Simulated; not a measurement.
# SrTiO3 (001), TiO2 faces on Al(100): work function and capacitance, part 2 of 5

Aim: how a film of SrTiO3 (001), TiO2 faces changes the work function of Al(100), and how thick it looks to a field.

Plane-wave DFT, PBE-D3(BJ), built-in PAW.

So far, work function, upper face (eV): step 2 (the bare metal) 4.25.

## Step 3: Film on the metal, relaxed, 16 atoms, units 1

System of this step: 1 unit of SrTiO3 (001), TiO2 faces on Al(100). The cell holds 16 atoms: 8 Al, 2 Ti, 5 O and 1 Sr. Cell: a = 3.905 Å, b = 3.905 Å, c = 30.160 Å, α = 90.0°, β = 90.0°, γ = 90.0°. Regions: metal, 8 atoms (8 Al); film, 8 atoms (2 Ti, 5 O and 1 Sr). Vacuum lies along c.

The structure is relaxed first, because levels and dipoles at a surface follow the positions of the outer atoms.

Input file input.yaml:

```yaml
crystal:
  lattice:
    - [3.905, 0.0, 0.0]
    - [0.0, 3.905, 0.0]
    - [0.0, 0.0, 30.1598006161]
  atoms:
    - { symbol: Al, position: [0.0, 0.5, 0.2984104608] }
    - { symbol: Al, position: [0.5, 0.0, 0.2984104608] }
    - { symbol: Al, position: [0.0, 0.0, 0.3675400139] }
    - { symbol: Al, position: [0.5, 0.5, 0.3675400139] }
    - { symbol: Al, position: [0.0, 0.5, 0.4366695671] }
    - { symbol: Al, position: [0.5, 0.0, 0.4366695671] }
    - { symbol: Al, position: [0.0, 0.0, 0.5057991202] }
    - { symbol: Al, position: [0.5, 0.5, 0.5057991202] }
    - { symbol: Ti, position: [0.5, 0.0, 0.5721125559] }
    - { symbol: O, position: [0.0, 0.0, 0.5721125559] }
    - { symbol: O, position: [0.5, 0.5, 0.5721125559] }
    - { symbol: Sr, position: [0.0, 0.5, 0.6368510475] }
    - { symbol: O, position: [0.5, 0.0, 0.6368510475] }
    - { symbol: Ti, position: [0.5, 0.0, 0.7015895392] }
    - { symbol: O, position: [0.0, 0.0, 0.7015895392] }
    - { symbol: O, position: [0.5, 0.5, 0.7015895392] }
kpoints:
  mp_grid: { grid: [10, 10, 1] }
hamiltonian:
  xc: pbe
  dispersion: d3bj
scf:
  occupations: { method: fermi_dirac, width: 0.1 }
  convergence: { dr2_threshold: 1.0e-09 }
efield:
  axis: 3
  dipole_correction: true
  ramp_position: 0.97
  ramp_width: 0.06
relax:
  f_tol: 0.01
  max_steps: 90
  constraints: [{ sites: [0, 1, 2, 3] }]
output:
  write_potential: true
  write_density: true
  volumetric_format: npy
```

Started as:

```console
$ dft run input.yaml --threads 4 --pin off --max-ram 8192MiB --backend cpu --events-out ev --progress --plain --runs-dir out
```

Numbers of over 12 decimals in the logs are rounded to 6 here.

The log of the run:

```text
[...]
Crystal: 16 atoms, lattice volume = 459.908 Å³
Basis set: ecut = 420 eV, 9093 PW (Γ), exchange–correlation on 54×54×432 points (8 copies of the dense FFT grid, shifted against one another)
Bands: 60, of which v1, the nominal top of the filled ones, is band 44 counted from 1 (43 counted from 0)
Symmetry: 8 space group operations
[...]
k-points: 21 of 100
[...]
SCF iter   1: F=—  HF=-15694.512173 eV  |F-HF|=—  |Δ(HF+E_count)|=         —  Δρ=3.83e-3  dr2=1.52e0  ethr=1.77e-3  p=-0.040 e·Å  D=-1.57e-2 V/Å  ΔV_dip=0.47 eV  dr2_dipole=9.81e-1  V_vac-E_F(+/−)=4.54/4.06 eV  ⟨swp⟩=8.4  Hψ=6628  notcnv=0  defer=11
[...]
SCF iter  11: F=-15694.454484 eV  HF=-15694.454484 eV  |F-HF|=1.16e-9  |Δ(HF+E_count)|=   1.14e-8  Δρ=2.66e-7  dr2=3.64e-10  ethr=1.14e-12  p=0.040 e·Å  D=1.57e-2 V/Å  ΔV_dip=-0.47 eV  dr2_dipole=9.82e-12  V_vac-E_F(+/−)=3.86/4.34 eV  ⟨swp⟩=10.0  Hψ=8722  notcnv=0
SCF 1 converged in 11 iterations: F = -15694.454484 eV  dr2 = 3.64e-10
[...]
relax step   1: F+E_penalty+E_count = -15694.45448425 eV  Δ(F+E_penalty+E_count) = +0.000e0 eV  max|allowed force component| = 1.738e0 eV/Å  Δτ_max = 0.0000 Å  (11 SCF iters, accepted)
[...]
SCF iter  11: F=-15694.612077 eV  HF=-15694.612077 eV  |F-HF|=8.31e-10  |Δ(HF+E_count)|=   2.97e-8  Δρ=1.91e-7  dr2=1.97e-10  ethr=1.14e-12  p=0.054 e·Å  D=2.12e-2 V/Å  ΔV_dip=-0.64 eV  dr2_dipole=5.59e-12  V_vac-E_F(+/−)=3.70/4.34 eV  ⟨swp⟩=9.0  Hψ=8122  notcnv=0
SCF 2 converged in 11 iterations: F = -15694.612077 eV  dr2 = 1.97e-10
relax step   2: F+E_penalty+E_count = -15694.61207683 eV  Δ(F+E_penalty+E_count) = -1.576e-1 eV  max|allowed force component| = 1.017e0 eV/Å  Δτ_max = 0.1950 Å  (11 SCF iters, accepted)
SCF iter   1: F=—  HF=-15694.665933 eV  |F-HF|=—  |Δ(HF+E_count)|=         —  Δρ=2.85e-3  dr2=9.94e-2  ethr=1.15e-3  p=0.054 e·Å  D=2.12e-2 V/Å  ΔV_dip=-0.64 eV  dr2_dipole=6.51e-4  V_vac-E_F(+/−)=3.68/4.32 eV  ⟨swp⟩=4.0  Hψ=2729  notcnv=0  defer=10
[...]
SCF iter  11: F=-15694.650812 eV  HF=-15694.650812 eV  |F-HF|=2.18e-9  |Δ(HF+E_count)|=   9.89e-9  Δρ=1.45e-7  dr2=6.35e-11  ethr=1.14e-12  p=0.039 e·Å  D=1.52e-2 V/Å  ΔV_dip=-0.46 eV  dr2_dipole=1.38e-12  V_vac-E_F(+/−)=3.88/4.34 eV  ⟨swp⟩=9.0  Hψ=8225  notcnv=0
SCF 3 converged in 11 iterations: F = -15694.650812 eV  dr2 = 6.35e-11
[...]
relax step   3: F+E_penalty+E_count = -15694.65081169 eV  Δ(F+E_penalty+E_count) = -3.873e-2 eV  max|allowed force component| = 4.248e-1 eV/Å  Δτ_max = 0.0408 Å  (11 SCF iters, accepted)
[...]
relax step   4: F+E_penalty+E_count = -15694.66084939 eV  Δ(F+E_penalty+E_count) = -1.004e-2 eV  max|allowed force component| = 1.058e-1 eV/Å  Δτ_max = 0.0156 Å  (9 SCF iters, accepted)
[...]
relax step   5: F+E_penalty+E_count = -15694.66279815 eV  Δ(F+E_penalty+E_count) = -1.949e-3 eV  max|allowed force component| = 2.550e-2 eV/Å  Δτ_max = 0.0165 Å  (9 SCF iters, accepted)
[...]
relax step   6: F+E_penalty+E_count = -15694.66283942 eV  Δ(F+E_penalty+E_count) = -4.127e-5 eV  max|allowed force component| = 1.949e-2 eV/Å  Δτ_max = 0.0039 Å  (8 SCF iters, accepted)
SCF iter   1: F=—  HF=-15694.662297 eV  |F-HF|=—  |Δ(HF+E_count)|=         —  Δρ=1.78e-4  dr2=2.73e-4  ethr=1.57e-5  p=0.044 e·Å  D=1.73e-2 V/Å  ΔV_dip=-0.52 eV  dr2_dipole=5.10e-5  V_vac-E_F(+/−)=3.81/4.34 eV  ⟨swp⟩=2.1  Hψ=1841  notcnv=0  defer=10
[...]
SCF iter   9: F=-15694.662877 eV  HF=-15694.662877 eV  |F-HF|=1.67e-10  |Δ(HF+E_count)|=   2.61e-9  Δρ=8.80e-8  dr2=5.00e-11  ethr=1.14e-12  p=0.044 e·Å  D=1.73e-2 V/Å  ΔV_dip=-0.52 eV  dr2_dipole=5.87e-13  V_vac-E_F(+/−)=3.81/4.34 eV  ⟨swp⟩=9.1  Hψ=7960  notcnv=0
SCF 7 converged in 9 iterations: F = -15694.662877 eV  dr2 = 5.00e-11
relax step   7: F+E_penalty+E_count = -15694.66287726 eV  Δ(F+E_penalty+E_count) = -3.784e-5 eV  max|allowed force component| = 3.681e-3 eV/Å  Δτ_max = 0.0050 Å  (9 SCF iters, accepted)
NSCF: frozen V_eff on 21 k-points
[...]
WARN: The input density's exchange-correlation potential varies sharply where the density is thin. Do not read a vacuum level from v_tot or v_xc, or from such a field of the output density. On a cell that repeats whose density bears no net charge and no dipole along the vacuum's axis use v_es (v_loc + v_h of the components); under efield.dipole_correction with no amplitude use v_es + v_field, which holds any external [...]
SCF converged after 9 iterations
Free energy (F): -15694.662877 eV
[...]
Internal energy: -15694.508454 eV  (E = F + TS)
E sigma→0 (E₀):  -15694.585666 eV
Entropy (-TS):   -0.154423 eV (-9.651 meV/atom)
Fermi energy:    2.483654 eV
Dipole field:    D = 0.017277 V/Å  (p = 0.043911 e·Å, saw-weighted, corrected)
Work function:   Φ+ = 3.8146 eV   Φ− = 4.3356 eV
[...]
--- Forces (eV/Å), atoms counted from 1 ---
  atom   1  Al    -0.00000000     0.00000000     0.00084594
  atom   2  Al     0.00000000     0.00000000    -0.01476404
  atom   3  Al    -0.00000000     0.00000000     0.00696728
  atom   4  Al     0.00000000     0.00000000     0.00696728
  atom   5  Al     0.00000000     0.00000000    -0.00095266
  atom   6  Al    -0.00000000     0.00000000    -0.00111082
  atom   7  Al    -0.00000000     0.00000000     0.00368069
  atom   8  Al     0.00000000     0.00000000     0.00368069
  atom   9  Ti    -0.00000000     0.00000000     0.00160640
  atom  10  O     -0.00000000     0.00000000    -0.00118869
  atom  11  O      0.00000000     0.00000000    -0.00118869
  atom  12  Sr     0.00000000     0.00000000     0.00028076
  atom  13  O      0.00000000     0.00000000    -0.00108348
  atom  14  Ti     0.00000000     0.00000000     0.00184015
  atom  15  O     -0.00000000     0.00000000    -0.00277190
  atom  16  O      0.00000000     0.00000000    -0.00277190
  max |Σ_I F_I| component: 3.70e-5 eV/Å
--- Band table (eV; the first three rows and the last of 21) ---
  k-point 0: bands = [... 40 lower, 1.3201, 1.7761, 1.8388, 2.3475, 2.3475, 2.5800, 2.7565, 2.7950, ... 12 higher]
  k-point 1: bands = [... 40 lower, 1.3945, 1.8605, 2.0572, 2.3789, 2.7543, 2.7757, 3.0174, 3.0642, ... 12 higher]
  k-point 2: bands = [... 40 lower, 1.4845, 1.6137, 2.1376, 2.4795, 2.9005, 3.2271, 3.4063, 3.4932, ... 12 higher]
  k-point 20: bands = [... 40 lower, -0.1281, 0.1579, 0.1579, 1.0554, 1.8832, 2.5218, 3.1384, 3.1384, ... 12 higher]
--- Relaxed structure (7 steps of the walk, 7 accepted, 0 SCFs on fresh bases) ---
  F+E_penalty+E_count = -15694.66287726 eV   max|allowed force component| = 3.681e-3 eV/Å
  atoms:
    - { symbol: Al, position: [0.0, 0.500000, 0.298410] }
    - { symbol: Al, position: [0.500000, 0.0, 0.298410] }
    - { symbol: Al, position: [0.0, 0.0, 0.367540] }
    - { symbol: Al, position: [0.500000, 0.500000, 0.367540] }
    - { symbol: Al, position: [0, 0.500000, 0.438295] }
    - { symbol: Al, position: [0.500000, 0.0, 0.434814] }
    - { symbol: Al, position: [0, 0.0, 0.505040] }
    - { symbol: Al, position: [0.500000, 0.500000, 0.505040] }
    - { symbol: Ti, position: [0.500000, 0.0, 0.571708] }
    - { symbol: O, position: [0, 0.0, 0.569307] }
    - { symbol: O, position: [0.500000, 0.500000, 0.569307] }
    - { symbol: Sr, position: [0, 0.500000, 0.642018] }
    - { symbol: O, position: [0.500000, 0.0, 0.636504] }
    - { symbol: Ti, position: [0.500000, 0.0, 0.698344] }
    - { symbol: O, position: [0, 0.0, 0.700721] }
    - { symbol: O, position: [0.500000, 0.500000, 0.700721] }
```

Elapsed: 3.3 min, on 4 threads of Intel Xeon at 2.50GHz (Skylake/Cascade Lake), shared host; peak memory 1.2 GiB; 12 min of CPU time.

This run has no spin polarisation, although Ti can carry a moment.

Relaxation path:

| step | energy less that of the first step (eV) | largest force component (eV/Å) |
| --- | --- | --- |
| 1 | 0.0000 | 1.7384 |
| 2 | -0.1576 | 1.0172 |
| 3 | -0.1963 | 0.4248 |
| 4 | -0.2064 | 0.1058 |
| 5 | -0.2083 | 0.0255 |
| 6 | -0.2084 | 0.0195 |
| 7 | -0.2084 | 0.0037 |

Forces are held to the 8 operations that the run works with; a distortion that breaks them can't arise in this run.

The atoms that moved most (Å):

| atom | dx | dy | dz | length |
| --- | --- | --- | --- | --- |
| Sr12 | 0.000 | 0.000 | 0.156 | 0.156 |
| Ti14 | 0.000 | 0.000 | -0.098 | 0.098 |
| O10 | 0.000 | 0.000 | -0.085 | 0.085 |
| O11 | 0.000 | 0.000 | -0.085 | 0.085 |
| Al6 | 0.000 | 0.000 | -0.056 | 0.056 |
| Al5 | 0.000 | 0.000 | 0.049 | 0.049 |
| O15 | 0.000 | 0.000 | -0.026 | 0.026 |
| O16 | 0.000 | 0.000 | -0.026 | 0.026 |

Numbers from this step:

| Property | Result |
| --- | --- |
| energy at zero smearing | -15694.5857 eV |
| work function, upper face | 3.815 eV |
| work function, lower face | 4.336 eV |
| dipole along the normal | 0.04391 e·Å |
| step between the vacuum levels | -0.5211 eV |

Running mean over 2.085 and then 3.905 Å of the planar mean; the ramp of the sawtooth is left out. Electron's electrostatic potential energy less the Fermi level against z:

| z (Å) | electron's electrostatic potential energy less the Fermi level (eV) |
| --- | --- |
| 3.5 | 4.33 |
| 4.0 | 4.33 |
| 4.5 | 4.31 |
| 5.0 | 4.26 |
| 5.5 | 4.07 |
| 6.0 | 3.61 |
| 6.5 | 2.83 |
| 7.0 | 1.79 |
| 7.5 | 0.649 |
| 8.0 | -0.512 |
| 8.5 | -1.66 |
| 9.0 | -2.77 |
| 9.5 | -3.72 |
| 10.0 | -4.37 |
| 10.5 | -4.72 |
| 11.0 | -4.82 |
| 11.5 | -4.85 |
| 12.0 | -4.87 |
| 12.5 | -4.88 |
| 13.0 | -4.90 |
| 13.5 | -4.90 |
| 14.0 | -4.93 |
| 14.5 | -5.11 |
| 15.0 | -5.39 |
| 15.5 | -5.62 |
| 16.0 | -5.84 |
| 16.5 | -6.14 |
| 17.0 | -6.57 |
| 17.5 | -7.09 |
| 18.0 | -7.68 |
| 18.5 | -8.11 |
| 19.0 | -8.21 |
| 19.5 | -8.10 |
| 20.0 | -7.72 |
| 20.5 | -6.80 |
| 21.0 | -5.38 |
| 21.5 | -3.75 |
| 22.0 | -2.00 |
| 22.5 | -0.276 |
| 23.0 | 1.15 |
| 23.5 | 2.34 |
| 24.0 | 3.24 |
| 24.5 | 3.67 |
| 25.0 | 3.79 |
| 25.5 | 3.81 |
| 26.0 | 3.81 |
| 26.5 | 3.81 |

The relaxation took 7 steps and lowered the energy by 0.21 eV; the largest force on the free atoms ends at 0.0037 eV/Å.

The work function is now 3.81 eV, -0.44 eV from the bare metal.

## Step 4: Single point, 16 atoms, units 1, field 0.1 V/Å

A sawtooth potential applies the field, turning back in the middle of the vacuum. With the dipole correction the typed value is the field outside the slab. The induced dipole is small, so the SCF threshold is tight.

Input file input.yaml:

```yaml
crystal:
  lattice:
    - [3.905, 0.0, 0.0]
    - [0.0, 3.905, 0.0]
    - [0.0, 0.0, 30.1598006161]
  atoms:
    - { symbol: Al, position: [0.0, 0.5, 0.2984104608] }
    - { symbol: Al, position: [0.5, 0.0, 0.2984104608] }
    - { symbol: Al, position: [0.0, 0.0, 0.3675400139] }
    - { symbol: Al, position: [0.5, 0.5, 0.3675400139] }
    - { symbol: Al, position: [0.0, 0.5, 0.4382954814] }
    - { symbol: Al, position: [0.5, 0.0, 0.4348136176] }
    - { symbol: Al, position: [0.0, 0.0, 0.5050403505] }
    - { symbol: Al, position: [0.5, 0.5, 0.5050403505] }
    - { symbol: Ti, position: [0.5, 0.0, 0.5717084419] }
    - { symbol: O, position: [0.0, 0.0, 0.569307372] }
    - { symbol: O, position: [0.5, 0.5, 0.569307372] }
    - { symbol: Sr, position: [0.0, 0.5, 0.6420175152] }
    - { symbol: O, position: [0.5, 0.0, 0.636504005] }
    - { symbol: Ti, position: [0.5, 0.0, 0.6983435076] }
    - { symbol: O, position: [0.0, 0.0, 0.7007210294] }
    - { symbol: O, position: [0.5, 0.5, 0.7007210294] }
kpoints:
  mp_grid: { grid: [10, 10, 1] }
hamiltonian:
  xc: pbe
  dispersion: d3bj
scf:
  occupations: { method: fermi_dirac, width: 0.1 }
  convergence: { dr2_threshold: 1.0e-10 }
efield:
  axis: 3
  dipole_correction: true
  ramp_position: 0.9735
  ramp_width: 0.0626
  amplitude: 0.1
output:
  write_potential: true
  write_density: true
  volumetric_format: npy
```

The log of the run:

```text
[...]
Crystal: 16 atoms, lattice volume = 459.908 Å³
Basis set: ecut = 420 eV, 9093 PW (Γ)
Bands: 60, of which v1, the nominal top of the filled ones, is band 44 counted from 1 (43 counted from 0)
Symmetry: 8 space group operations
[...]
k-points: 21 of 100
[...]
SCF iter   1: F=—  HF=-15706.532668 eV  |F-HF|=—  |Δ(HF+E_count)|=         —  Δρ=9.17e-2  dr2=5.73e1  ethr=3.10e-3  p=0.128 e·Å  D=5.03e-2 V/Å  ΔV_dip=-1.52 eV  dr2_dipole=4.32e0  V_vac-E_F(+/−)=7.68/6.44 eV  ⟨swp⟩=12.8  Hψ=7471  notcnv=0  defer=11
[...]
SCF iter  19: F=-15694.673289 eV  HF=-15694.673289 eV  |F-HF|=1.66e-10  |Δ(HF+E_count)|=  8.19e-11  Δρ=4.70e-8  dr2=1.16e-11  ethr=1.00e-12  p=0.166 e·Å  D=6.53e-2 V/Å  ΔV_dip=-1.97 eV  dr2_dipole=1.09e-12  V_vac-E_F(+/−)=4.50/3.71 eV  ⟨swp⟩=14.8  Hψ=4501  notcnv=0
SCF 1 converged in 19 iterations: F = -15694.673289 eV  dr2 = 1.16e-11
[...]
WARN: The output density's exchange-correlation potential varies sharply where the density is thin. Do not read a vacuum level from v_tot or v_xc, or from such a field of the output density. On a cell that repeats whose density bears no net charge and no dipole along the vacuum's axis use v_es (v_loc + v_h of the components); under efield.dipole_correction with no amplitude use v_es + v_field, which holds any externa [...]
SCF converged after 19 iterations
Free energy (F): -15694.673289 eV
[...]
Internal energy: -15694.519112 eV  (E = F + TS)
E sigma→0 (E₀):  -15694.596200 eV
Entropy (-TS):   -0.154177 eV (-9.636 meV/atom)
Fermi energy:    2.448455 eV
Dipole field:    D = 0.065310 V/Å  (p = 0.165993 e·Å, saw-weighted, corrected)
Work function:   not extracted (applied field tilts the vacuum); planar V_es + V_field profile in the machine report
[...]
--- Band table (eV; the first three rows and the last of 21) ---
  k-point 0: bands = [... 40 lower, 1.2854, 1.7405, 1.8036, 2.3168, 2.3168, 2.5457, 2.7211, 2.7807, ... 12 higher]
  k-point 1: bands = [... 40 lower, 1.3599, 1.8252, 2.0227, 2.3483, 2.7243, 2.7409, 3.0040, 3.0290, ... 12 higher]
  k-point 2: bands = [... 40 lower, 1.4450, 1.5792, 2.1019, 2.4490, 2.8687, 3.1926, 3.3733, 3.4734, ... 12 higher]
  k-point 20: bands = [... 40 lower, -0.1611, 0.1240, 0.1240, 1.0524, 1.8456, 2.4821, 3.1004, 3.1004, ... 12 higher]
```

It took 66 s on 4 threads; peak memory 1.2 GiB.

The column dr2 measures how far the density is from self-consistency, as an energy; F and HF (Harris–Foulkes) agree once it is small.

Numbers from this step:

* energy at zero smearing: -15694.5962 eV
* dipole along the normal: 0.1660 e·Å

The dipole is 0.166 e·Å.

## Step 5: Single point, 16 atoms, units 1, field -0.1 V/Å

Changes to input.yaml since step 4:

```diff
@@ -35,3 +35,3 @@
   ramp_width: 0.0626
-  amplitude: 0.1
+  amplitude: -0.1
 output:
```

The log of the run:

```text
[...]
Crystal: 16 atoms, lattice volume = 459.908 Å³
Basis set: ecut = 420 eV, 9093 PW (Γ)
Bands: 60, of which v1, the nominal top of the filled ones, is band 44 counted from 1 (43 counted from 0)
Symmetry: 8 space group operations
[...]
k-points: 21 of 100
[...]
SCF iter   1: F=—  HF=-15706.525810 eV  |F-HF|=—  |Δ(HF+E_count)|=         —  Δρ=9.16e-2  dr2=5.74e1  ethr=3.10e-3  p=-0.128 e·Å  D=-5.04e-2 V/Å  ΔV_dip=1.52 eV  dr2_dipole=4.11e0  V_vac-E_F(+/−)=6.39/7.64 eV  ⟨swp⟩=13.4  Hψ=7606  notcnv=0  defer=11
[...]
SCF iter  19: F=-15694.664504 eV  HF=-15694.664504 eV  |F-HF|=4.73e-11  |Δ(HF+E_count)|=  1.64e-11  Δρ=4.55e-8  dr2=9.15e-12  ethr=1.00e-12  p=-0.078 e·Å  D=-3.07e-2 V/Å  ΔV_dip=0.93 eV  dr2_dipole=4.13e-14  V_vac-E_F(+/−)=3.06/4.91 eV  ⟨swp⟩=3.0  Hψ=2477  notcnv=0
SCF 1 converged in 19 iterations: F = -15694.664504 eV  dr2 = 9.15e-12
[...]
SCF converged after 19 iterations
Free energy (F): -15694.664504 eV
[...]
Internal energy: -15694.509809 eV  (E = F + TS)
E sigma→0 (E₀):  -15694.587157 eV
Entropy (-TS):   -0.154695 eV (-9.668 meV/atom)
Fermi energy:    2.522803 eV
Dipole field:    D = -0.030744 V/Å  (p = -0.078140 e·Å, saw-weighted, corrected)
Work function:   not extracted (applied field tilts the vacuum); planar V_es + V_field profile in the machine report
[...]
--- Band table (eV; the first three rows and the last of 21) ---
  k-point 0: bands = [... 40 lower, 1.3588, 1.8157, 1.8780, 2.3823, 2.3823, 2.6179, 2.7958, 2.8144, ... 12 higher]
  k-point 1: bands = [... 40 lower, 1.4332, 1.8997, 2.0956, 2.4136, 2.7883, 2.8142, 3.0357, 3.1034, ... 12 higher]
  k-point 2: bands = [... 40 lower, 1.5280, 1.6521, 2.1772, 2.5141, 2.9362, 3.2653, 3.4430, 3.5170, ... 12 higher]
  k-point 20: bands = [... 40 lower, -0.0912, 0.1960, 0.1960, 1.0630, 1.9248, 2.5654, 3.1803, 3.1803, ... 12 higher]
```

The job ended after 72 s (4 threads; peak memory 1.3 GiB; 4.5 min of CPU time).

This step gave:

```
energy at zero smearing : -15694.5872 eV
dipole along the normal : -0.07814 e·Å
```

The dipole is -0.0781 e·Å.

## Step 6: Response with the atoms held, 16 atoms, units 1

This step: plane-wave DFT, PBE-D3(BJ), built-in PAW; a film on a metal in a field, atoms held.

The two fields give this film's response with the atoms held: the electronic part.

Numbers from this step:

```yaml
equivalent_conductor_thickness_p_eps_0ae: 14.48 Å
distance_between_the_outer_atoms: 12.13 Å
vacuum_equivalent_thickness: -0.6708 Å
film_thickness: 5.902 Å
```

Local field over the applied field, running mean. From the potentials at -0.1 and 0.1 V/Å; running mean over 2.085 and then 3.905 Å. The local field over applied field by z:

| z (Å) | local field over applied field |
| --- | --- |
| 5 | 0.946 |
| 6 | 0.810 |
| 7 | 0.584 |
| 8 | 0.337 |
| 9 | 0.132 |
| 10 | 0.0231 |
| 11 | -2.2e-4 |
| 12 | 5.0e-4 |
| 13 | 6.2e-4 |
| 14 | 9.3e-4 |
| 15 | 0.00383 |
| 16 | 0.0164 |
| 17 | 0.0358 |
| 18 | 0.0532 |
| 19 | 0.0722 |
| 20 | 0.132 |
| 21 | 0.279 |
| 22 | 0.497 |
| 23 | 0.726 |
| 24 | 0.901 |
| 25 | 0.980 |

The induced electron density oscillates, so the rows of the table below give means over windows of 1 Å about each position, cut where the curve ends. Its maxima inside the range that stand out by 2 % of the span (Å: e/Å³ per V/Å): 7.7: 0.00368, 9.9: 4.1e-4, 11.7: 2.2e-4, 15.1: 9.3e-5, 17.3: 2.4e-4, 18.7: 5.0e-4, 20.4: 5.7e-5. Its minima: 8.9: -7.4e-4, 10.9: -2.9e-4, 12.7: -9.1e-5, 16.9: -4.2e-4, 17.7: -0.00107, 19.8: -1.8e-4, 21.9: -0.00378.

Electrons, planar mean, per unit field. Table of induced electron density by z; means over each step:

z (Å), induced electron density (e/Å³ per V/Å) and a bar from the least value:
```
        5    0.00009 ################
        6    0.00054 ###################
        7    0.00226 ###########################
        8    0.00284 ##############################
        9   -0.00035 ##############
       10    0.00022 #################
       11   -0.00015 ###############
       12    0.00012 ################
       13   -0.00005 ################
       14   -0.00005 ################
       15    0.00005 ################
       16   -0.00001 ################
       17   -0.00014 ###############
       18   -0.00047 ##############
       19    0.00033 ##################
       20   -0.00005 ################
       21   -0.00067 #############
       22   -0.00319 
       23   -0.00114 ##########
       24   -0.00017 ###############
       25   -0.00002 ################
```

By hand: between -0.1 and 0.1 V/Å the dipole changes by 0.2441 e·Å, a slope of 1.221 e·Å²/V. A perfect conductor of thickness t has p = ε₀AEt, so t = 180.95 × 1.221 / 15.249 = 14.48 Å (e/ε₀ = 180.95 V·Å, A in Å²).

From the metal's top layer to the film's top atom it is 5.9 Å, gap included. Seen from far outside, the potential is that of a bare conductor whose surface lies 0.67 Å over the top atom: the vacuum-equivalent thickness, -0.67 Å.

(Part 2 of 5 ends here.)

[Logs are printed without paths, hosts, clocks, repeated set-up lines and the standing remarks that a program may print on its own settings, such as how far it seeks lower states.]

[Hosts, paths, dates, database ids (printed as entryN), source tags and the programs' standing remarks are cut or masked in the printed files.]

[Maps of the electrostatic potential energy from the program leave out the sawtooth potential of an applied field or a dipole correction, so their vacuum need not be flat; planar profiles and work functions include it.]
